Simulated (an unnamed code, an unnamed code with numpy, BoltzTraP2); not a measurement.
# Band extrema and thermoelectric coefficients of CdSiN2 (invented, CuAu-ordered zincblende type), part 3 of 3

Wanted: the gap, valleys, effective masses and constant-relaxation-time transport of CdSiN2 (invented, CuAu-ordered zincblende type).

unnamed code; DFT PBEsol, scalar-relativistic, plane waves, PAW.

So far, gap on the ground-state mesh (eV): 1.17 in steps 3, 4, 5 and 7.

### 8. Transport from the interpolated bands

Boltzmann transport with one relaxation time: doping only moves the chemical potential, and τ drops out of the Seebeck and Hall coefficients.

This step: DFT PBEsol, scalar-relativistic, plane waves, PAW (unnamed code with numpy post-processing).

This step gave:

- hole density-of-states mass at 300 K: 7.12 m_e, all valleys
- electron density-of-states mass at 300 K: 0.232 m_e, all valleys; rough where light
- gap used: 1.170 eV

Rigid bands, constant relaxation time; rows that the mesh does not resolve are left out; y agrees with x. Transport, by row, the first 40 of 46 rows:

```tsv
T (K)	doping (cm^-3, + holes)	mu - E_VBM (eV)	S x (uV/K)	S z (uV/K)	sigma/tau x (1/(Ω m s))	sigma/tau z (1/(Ω m s))	kappa_e/tau x (W/(m K s))	kappa_e/tau z (W/(m K s))	S² sigma/tau x (W/(m K² s))	S² sigma/tau z (W/(m K² s))	R_H, B along z (cm³/C)	Lorenz number (1e-8 V²/K²)	conductivity mass (m_e)	minority/majority carriers	mean S with tau ~ 1/DOS (uV/K)
300	-1.00e21	2.147	-9.2	-12.5	5.29e19	5.25e19	3.87e14	3.84e14	4.48e9	8.25e9	-0.00624	2.44	0.534	4.10e-37	0.9
300	-3.00e20	1.707	-18.6	-23	2.40e19	1.85e19	1.74e14	1.35e14	8.32e9	9.75e9	-0.0208	2.43	0.381	3.30e-29	-5.6
300	-1.00e20	1.461	-34.8	-39.6	1.04e19	6.89e18	7.42e13	4.93e13	1.26e10	1.08e10	-0.0625	2.38	0.305	1.40e-24	-15.5
300	-3.00e19	1.308	-71.3	-76.6	3.72e18	2.21e18	2.49e13	1.50e13	1.89e10	1.30e10	-0.209	2.24	0.263	1.70e-21	-43.3
300	-3.00e18	1.181	-216	-221.1	4.17e17	2.32e17	2.39e12	1.37e12	1.94e10	1.13e10	-2.09	1.93	0.238	2.30e-18	-170
300	-1.00e18	1.146	-304.8	-309.8	1.41e17	7.76e16	7.84e11	4.49e11	1.31e10	7.45e9	-6.26	1.87	0.236	2.60e-17	-257.3
300	-1.00e17	1.084	-500.5	-505.5	1.42e16	7.78e15	7.76e10	4.44e10	3.54e9	1.99e9	-62.6	1.84	0.234	2.90e-15	-452.2
300	1.00e17	0.219	974.7	973.6	1.43e15	7.73e14	8.22e9	4.17e9	1.36e9	7.33e8	53.5	1.89	2.32	3.00e-15	886.1
300	1.00e18	0.1594	776.3	775.2	1.43e16	7.73e15	8.22e10	4.17e10	8.64e9	4.65e9	5.35	1.89	2.32	3.00e-17	687.8
300	3.00e18	0.131	681.7	680.6	4.30e16	2.32e16	2.47e11	1.25e11	2.00e10	1.07e10	1.78	1.89	2.32	3.30e-18	593.2
300	1.00e19	0.0998	578.1	576.9	1.43e17	7.73e16	8.21e11	4.17e11	4.79e10	2.57e10	0.535	1.89	2.32	3.00e-19	489.8
300	3.00e19	0.0711	483.9	482.5	4.29e17	2.32e17	2.46e12	1.25e12	1.01e11	5.40e10	0.178	1.89	2.33	3.30e-20	396.1
300	1.00e20	0.0391	381.9	379.7	1.42e18	7.71e17	8.15e12	4.17e12	2.08e11	1.11e11	0.0536	1.88	2.34	2.80e-21	295.7
300	3.00e20	0.0083	291.6	287.6	4.22e18	2.29e18	2.40e13	1.26e13	3.59e11	1.90e11	0.018	1.88	2.36	2.90e-22	209.4
300	1.00e21	-0.0304	199.7	193	1.36e19	7.33e18	7.67e13	4.20e13	5.41e11	2.73e11	0.00539	1.89	2.45	1.90e-23	127.8
600	-1.00e21	2.142	-19	-26.9	5.26e19	5.22e19	7.59e14	7.60e14	1.89e10	3.79e10	-0.00627	2.41	0.537	1.90e-18	0.8
600	-3.00e20	1.7	-36.9	-45.5	2.37e19	1.84e19	3.36e14	2.65e14	3.23e10	3.81e10	-0.021	2.37	0.385	3.30e-14	-11.4
600	-1.00e20	1.451	-68.5	-77.6	1.02e19	6.80e18	1.35e14	9.32e13	4.77e10	4.09e10	-0.063	2.24	0.312	1.20e-11	-34.3
600	-3.00e19	1.29	-130.1	-139.1	3.54e18	2.16e18	4.26e13	2.75e13	5.98e10	4.19e10	-0.21	2.03	0.275	9.20e-10	-87.3
600	-1.00e19	1.198	-207.3	-216.1	1.25e18	7.39e17	1.41e13	8.89e12	5.37e10	3.45e10	-0.631	1.91	0.261	1.60e-8	-158.2
600	-3.00e18	1.122	-303.9	-312.6	3.84e17	2.24e17	4.19e12	2.62e12	3.55e10	2.19e10	-2.1	1.85	0.256	2.40e-7	-252
600	-1.00e18	1.062	-396.4	-405.1	1.29e17	7.48e16	1.39e12	8.69e11	2.03e10	1.23e10	-6.31	1.83	0.254	2.30e-6	-343.7
600	-1.00e17	0.9406	-593.8	-602.4	1.29e16	7.50e15	1.40e11	8.72e10	4.56e9	2.72e9	-63.1	1.83	0.253	2.40e-4	-540.7
600	1.00e17	0.5093	1059	1059	1.17e15	6.28e14	2.02e10	1.15e10	1.31e9	7.05e8	48.8	2.91	2.84	2.40e-4	127.3
600	1.00e18	0.3902	866.4	867.5	1.17e16	6.26e15	9.81e10	5.42e10	8.78e9	4.71e9	5.09	1.41	2.85	2.40e-6	812.9
600	3.00e18	0.3334	771.8	772.9	3.51e16	1.88e16	2.91e11	1.61e11	2.09e10	1.12e10	1.7	1.39	2.85	2.70e-7	727.9
600	1.00e19	0.2711	668.1	669.2	1.17e17	6.26e16	9.70e11	5.36e11	5.22e10	2.80e10	0.509	1.39	2.85	2.40e-8	625.4
600	3.00e19	0.2142	573.5	574.6	3.50e17	1.88e17	2.91e12	1.61e12	1.15e11	6.20e10	0.17	1.39	2.85	2.60e-9	531.1
600	1.00e20	0.1514	470	471.1	1.17e18	6.24e17	9.68e12	5.34e12	2.57e11	1.39e11	0.0509	1.39	2.86	2.40e-10	428.5
600	3.00e20	0.0933	376	377.3	3.48e18	1.86e18	2.89e13	1.60e13	4.92e11	2.65e11	0.0169	1.39	2.88	2.60e-11	336.9
600	1.00e21	0.0264	274.5	276.2	1.14e19	6.08e18	9.48e13	5.23e13	8.56e11	4.64e11	0.005	1.4	2.94	2.10e-12	243.2
900	-3.00e20	1.689	-55.3	-67.8	2.33e19	1.82e19	4.75e14	3.86e14	7.13e10	8.39e10	-0.0212	2.29	0.392	4.30e-9	-18.9
900	-1.00e20	1.434	-99.7	-112.4	9.76e18	6.68e18	1.83e14	1.33e14	9.71e10	8.43e10	-0.0637	2.12	0.323	3.50e-7	-55.3
900	-3.00e19	1.259	-174.6	-187	3.32e18	2.11e18	5.69e13	3.92e13	1.01e11	7.38e10	-0.212	1.94	0.29	1.10e-5	-124.3
900	-1.00e19	1.146	-258.7	-270.9	1.16e18	7.16e17	1.90e13	1.29e13	7.76e10	5.26e10	-0.637	1.86	0.278	1.40e-4	-205.2
900	-3.00e18	1.042	-357.9	-370.1	3.55e17	2.17e17	5.84e12	3.92e12	4.55e10	2.97e10	-2.12	1.87	0.274	0.0018	-303.3
900	-1.00e18	0.9552	-448	-460.3	1.21e17	7.36e16	2.38e12	1.54e12	2.43e10	1.56e10	-6.25	2.22	0.273	0.017	-395
900	-1.00e17	0.8243	-526.6	-545.8	2.37e16	1.43e16	2.72e12	1.53e12	6.56e9	4.27e9	-30.7	12.6	-	0.48	-538.1
900	1.00e17	0.7668	-396.4	-432.8	1.28e16	7.65e15	4.53e12	2.54e12	2.01e9	1.43e9	-49.5	38.8	-	0.48	-601.3
900	1.00e18	0.6371	622.7	590.8	1.25e16	6.87e15	4.59e12	2.76e12	4.85e9	2.40e9	-6.57	41.7	2.7	0.017	-719
```

Mean of the diagonal. Seebeck coefficient against p-type doping:

```tsv
p-type doping (cm^-3)	300 K (μV/K)	600 K (μV/K)	900 K (μV/K)
1.0e17	974	1059	-408
1.0e18	776	867	612
3.0e18	681	772	768
1.0e19	578	668	700
3.0e19	484	574	608
1.0e20	381	470	505
3.0e20	290	376	411
1.0e21	197	275	307
```

The density of states has structure finer than the step of the table below, so its rows give means over 0.2 eV, whole bins alone (the curve runs from -1.5 to 2.66 eV). Peaks (eV: height): -0.16: 6.96.

The density of states by energy, zero at the valence-band maximum; means over each step:

```tsv
energy (eV)	density of states (states/eV/cell)
-1.4	1.38
-1.2	1.17
-1.0	1.03
-0.8	0.921
-0.6	1.03
-0.4	1.82
-0.2	4.38
0.0	0.895
0.2	0
0.4	0
0.6	0
0.8	0
1.0	0
1.2	0.00620
1.4	0.0227
1.6	0.0396
1.8	0.0592
2.0	0.0815
2.2	0.113
2.4	0.150
```

The hot, lightly doped rows show conduction by both carriers. Its onset is set by the gap, which a semilocal level does not get right.

Settings: bands on 18×18×12 points, 2391 star functions (5 a point), sums on 105×105×63; no shift of the gap.

The thermal density-of-states mass of electrons, 0.23 mₑ, agrees with 0.22 mₑ from the curvature and the valley count.

### 9. The same bands in BoltzTraP2

BoltzTraP2 reads the same dense bands, as an independent check.

This step: DFT PBEsol, scalar-relativistic, plane waves, PAW; rigid bands, constant relaxation time (BoltzTraP2 26.3.1).

Run with:

```sh
$ btp2 -vv -n 2 interpolate -m 3 -e -0.1 -E 0.1 boltztrap.boltztrap
$ btp2 -vv -n 2 integrate interpolation.bt2 200:900:200
```

Numbers of over 12 decimals in the logs are rounded to 6 here.

The program printed:

```text
[... loader messages cut ...]
INFO    │ successfully loaded a VASP calculation
INFO    │ Fermi energy: 0.449377
INFO    │ Number of independent second-order linear response tensors: 2
INFO    │ Nvalence (before BANDANA) = 34.0
INFO    │ BANDANA output
INFO    │ 14 0.288112 0.360461 True
INFO    │ 15 0.300778 0.427176 True
INFO    │ 16 0.358558 0.427880 True
INFO    │ 17 0.470871 0.630661 True
INFO    │ 18 0.531132 0.659626 True
INFO    │ Nvalence (after BANDANA chops off low and high lying bands) = 6.0
INFO    │ there are 385 irreducible k points in the input
INFO    │ 1155 irreducible k points have been requested
INFO    │ 16 unique rotations
INFO    │ 18480 total k points in the sphere
INFO    │ 1397 irreducible k points have been generated
INFO    │ the interpolation took 0.305 s
INFO    │ about to save the results to <dir>
INFO    │ saving the results took 0.0399 s
INFO    │ successfully loaded a BT2 calculation
INFO    │ Fermi energy: 0.449377
INFO    │ sucessfully loaded interpolation.bt2
INFO    │ rebuilding the bands took 0.18 s
INFO    │ computing the DOS took 0.0857 s
INFO    │ smoothing the DOS took 0.000785 s
INFO    │ Temperatures: [200. 400. 600. 800.]
INFO    │ Fermi level from DFT: 0.449377
INFO    │ Refined Fermi level: 0.449352
INFO    │ Intrinsic chemical potential for each T: [0.44935172 0.44935172 0.44935172 0.44935172]
INFO    │ Chemical potentials: [0.30942741 0.30974398 0.31006055 ... 0.63486223 0.6351788  0.63549537]
INFO    │ computing the FD moments took 0.431 s
INFO    │ trace output file: interpolation.trace
INFO    │ conductivity/seebeck output file: interpolation.condtens
INFO    │ Hall coefficient output file: interpolation.halltens
INFO    │ JSON output file: interpolation.btj
```

Run time: 4.7 s. Hardware: 2 threads of Arm Neoverse V2, shared host; peak memory 0.45 GiB.

Resolved: 1.6 or more steps of the interpolation mesh to the thermal or Fermi wavevector, and some 400 points in the thermal shell; interpolated between the rows of .condtens and .halltens to the stated doping; y agrees with x. Transport, by row, the first 40 of 48 rows:

```tsv
T (K)	doping (cm^-3, + holes)	mu - E_VBM (eV)	S x (uV/K)	S z (uV/K)	sigma/tau x (1/(Ω m s))	sigma/tau z (1/(Ω m s))	kappa_e/tau x (W/(m K s))	kappa_e/tau z (W/(m K s))	R_H xyz, B along z (cm³/C)	resolved by the mesh
200	-1.00e21	2.15	-24.3	-12.1	5.02e19	6.35e19	2.36e14	2.34e14	-0.00653	no
200	-3.00e20	1.706	-4.4	18	2.17e19	1.78e19	1.06e14	9.11e13	-0.022	no
200	-1.00e20	1.457	28	-72.1	9.06e18	6.99e18	5.15e13	3.05e13	-0.0735	no
200	-3.00e19	1.308	-17.2	-58.1	3.25e18	2.33e18	1.72e13	1.02e13	-0.243	no
200	-1.00e19	1.24	-88.6	-114.6	1.76e18	7.90e17	5.28e12	3.24e12	-0.488	no
200	-1.00e18	1.167	-377.7	-249.4	8.32e16	8.34e16	1.59e11	2.80e11	-10.6	no
200	1.00e18	0.0924	710.7	717.6	1.49e16	8.12e15	6.57e10	3.08e10	4.02	yes
200	1.00e19	0.0526	513	519.6	1.49e17	8.13e16	6.60e11	3.09e11	0.402	yes
200	3.00e19	0.0332	419.6	425.7	4.46e17	2.44e17	1.98e12	9.27e11	0.134	yes
200	1.00e20	0.011	320.4	324.1	1.48e18	8.20e17	6.54e12	3.08e12	0.0403	yes
200	3.00e20	-0.0116	236.5	234.2	4.38e18	2.48e18	1.91e13	9.24e12	0.0138	yes
200	1.00e21	-0.043	156.1	143.2	1.42e19	8.06e18	6.01e13	3.11e13	0.00479	no
400	-1.00e21	2.146	-16.3	-24.7	5.06e19	5.52e19	5.28e14	4.72e14	-0.00648	no
400	-3.00e20	1.705	-25.4	-18.9	2.26e19	1.85e19	2.47e14	1.83e14	-0.0218	no
400	-1.00e20	1.456	-28.2	-63.9	9.93e18	7.08e18	1.03e14	5.58e13	-0.0658	no
400	-3.00e19	1.303	-94.1	-93.1	3.50e18	2.25e18	3.50e13	1.87e13	-0.219	no
400	-1.00e19	1.224	-154.9	-168.9	1.41e18	7.79e17	9.88e12	6.04e12	-0.586	no
400	-1.00e18	1.123	-367.4	-347	1.30e17	7.98e16	7.10e11	6.20e11	-6.49	no
400	1.00e18	0.2334	819.7	816.6	1.31e16	7.06e15	8.75e10	4.88e10	4.89	yes
400	1.00e19	0.154	621.5	618.3	1.31e17	7.06e16	8.80e11	4.90e11	0.489	yes
400	3.00e19	0.1159	527.1	523.9	3.94e17	2.12e17	2.64e12	1.47e12	0.163	yes
400	1.00e20	0.0737	424.1	420.8	1.31e18	7.04e17	8.76e12	4.90e12	0.0491	yes
400	3.00e20	0.034	331.5	328	3.90e18	2.09e18	2.60e13	1.47e13	0.0166	yes
400	1.00e21	-0.0136	233.7	230.8	1.27e19	6.75e18	8.39e13	4.82e13	0.00513	yes
600	-1.00e21	2.142	-19.3	-31.2	5.16e19	5.29e19	7.74e14	7.38e14	-0.00637	yes
600	-3.00e20	1.7	-37.7	-42.1	2.34e19	1.85e19	3.46e14	2.64e14	-0.0212	no
600	-1.00e20	1.45	-62.4	-79.2	1.00e19	6.82e18	1.40e14	8.79e13	-0.064	no
600	-3.00e19	1.289	-131.6	-135.7	3.54e18	2.17e18	4.33e13	2.77e13	-0.21	no
600	-1.00e19	1.198	-206.4	-214.6	1.28e18	7.54e17	1.41e13	8.80e12	-0.615	no
600	-1.00e18	1.062	-403.7	-403.5	1.29e17	7.68e16	1.26e12	8.72e11	-6.26	no
600	1.00e18	0.3905	866.6	867.5	1.16e16	6.24e15	9.61e10	5.37e10	4.95	yes
600	1.00e19	0.2714	668.4	669.2	1.16e17	6.24e16	9.61e11	5.35e11	0.495	yes
600	3.00e19	0.2144	573.8	574.7	3.49e17	1.87e17	2.88e12	1.60e12	0.165	yes
600	1.00e20	0.1517	470.3	471.2	1.16e18	6.22e17	9.60e12	5.34e12	0.0495	yes
600	3.00e20	0.0935	376.3	377.4	3.47e18	1.86e18	2.87e13	1.59e13	0.0165	yes
600	1.00e21	0.0266	274.6	276.3	1.14e19	6.06e18	9.42e13	5.22e13	0.00497	yes
800	-1.00e21	2.137	-25.1	-37.6	5.18e19	5.22e19	1.00e15	9.93e14	-0.00636	yes
800	-3.00e20	1.694	-49.7	-59.9	2.34e19	1.83e19	4.35e14	3.46e14	-0.0211	no
800	-1.00e20	1.44	-87.3	-101.4	9.86e18	6.68e18	1.72e14	1.18e14	-0.0638	no
800	-3.00e19	1.27	-160.9	-170.8	3.43e18	2.12e18	5.22e13	3.56e13	-0.21	no
```

Where its mesh resolves the carriers it lies within 2 µV/K of the own sums, in the mean over directions.

### 10. What came out

```
gap                                                      : 1.170 eV, indirect
valence-band maximum                                     : R
conduction-band minimum                                  : Γ
electron masses (mₑ)                                     : 0.178, 0.178, 0.348
hole masses (mₑ)                                         : 0.973, 3.56, 4.98
hole valleys                                             : 2
Seebeck coefficient at 300 K, p-type 1e19 cm⁻³ (x, y, z) : 578, 578, 577 µV/K
```

**Reading.** CdSiN2 (invented, CuAu-ordered zincblende type) has an indirect gap of 1.17 eV at this level, from R to Γ, with conductivity masses of 0.21 mₑ (from the curvature) for electrons and 2.0 mₑ for holes. The conduction valley is anisotropic: its heaviest mass is 2.0 times its lightest. At 1e20 cm⁻³ and 300 K the power factor over τ is larger for holes, by a factor of 15; equal relaxation times are assumed, which favours heavy bands. At low doping and high temperature, carriers excited across this gap cut the Seebeck coefficient and raise the Lorenz number. BoltzTraP2 and the finer own interpolation differ by 0 µV/K in the median over 7 shared points, 2 at most. Between 1e17 and 1e18 cm⁻³ the Seebeck coefficient of holes falls by 198 µV/K, the (k/e) ln 10 = 198 µV/K a decade of a non-degenerate gas. Semilocal functionals usually give gaps that are too small, and light masses that are too light along with them. Spin–orbit coupling is left out, which can shift and split bands of the heavier elements. The structure was built on a prototype and is not known to exist; its stability against other structures was not tested. Heavy hole masses rest on level differences of a few meV, which the changing plane-wave count disturbs at this cutoff; they can be off by a quarter.

[Launcher and loader lines and one remark on files are left out of these logs.]

[Logs are printed without paths, hosts, clocks, repeated set-up lines and the standing remarks that a program may print on its own settings, such as how far it seeks lower states.]

[Hosts, paths, dates, database ids (printed as entryN), source tags and the programs' standing remarks are cut or masked in the printed files.]
